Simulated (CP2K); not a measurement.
Consider fluoroform at its PBE geometry (Å).

```xyz
5

F     1.0902   -0.6888   -0.3608
C    -0.0003    0.0041    0.0661
F    -1.1207   -0.6405   -0.3595
F     0.0291    1.2369   -0.5071
H     0.0016    0.0883    1.1614
```

Method: CP2K XAS_TDP, all-electron GAPW, PBEh(45%), aug-cc-pVTZ, TDA, GW2X-corrected core level, no relativity.

Where do the F K-edge lines lie, and how strong are they?

Leading lines: F1 688.68 eV. The leading line of an atom is its first one with 35 % of the strongest within 2.5 eV of its lowest line over the strength cut. Core ionisation energies at this level: F1 691.20 eV.

The first six lines of each atom computed with a strength over 0.0015:

| atom | energy (eV) | states | strength, one atom | above the computed threshold |
| --- | --- | --- | --- | --- |
| F1 (bonded to C), 3 alike | 688.68 | 1 | 0.0331 |  |
|  | 689.38 | 1 | 0.0041 |  |
|  | 690.03 | 1 | 0.0079 |  |
|  | 690.35 | 1 | 0.0040 |  |
|  | 690.61 | 1 | 0.0112 |  |
|  | 692.65 | 1 | 0.0045 | yes |

Lines are vertical, at one geometry, with no vibrational structure. GW2X ionisation energies and lines can be off by 1 to 2 eV either way, and a good line position may hide errors that cancel. These values hold no scalar relativity, about 0.7 eV for F 1s. Rydberg lines, and the discretised continuum above threshold, depend on the basis and the box.

The run (CP2K, core-level spectrum, PBEh(45%), all-electron, CHF3, 5 atoms, basis aug-cc-pVTZ) took 21 s on 2 threads of Arm Neoverse V2, shared host.

[Banner, clock and machine lines of the logs are left out without a mark of their own.]

[Logs are printed without paths, hosts, clocks, repeated set-up lines and the standing remarks that a program may print on its own settings, such as how far it seeks lower states.]

[Hosts, paths, dates, database ids (printed as entryN), source tags and the programs' standing remarks are cut or masked in the printed files.]
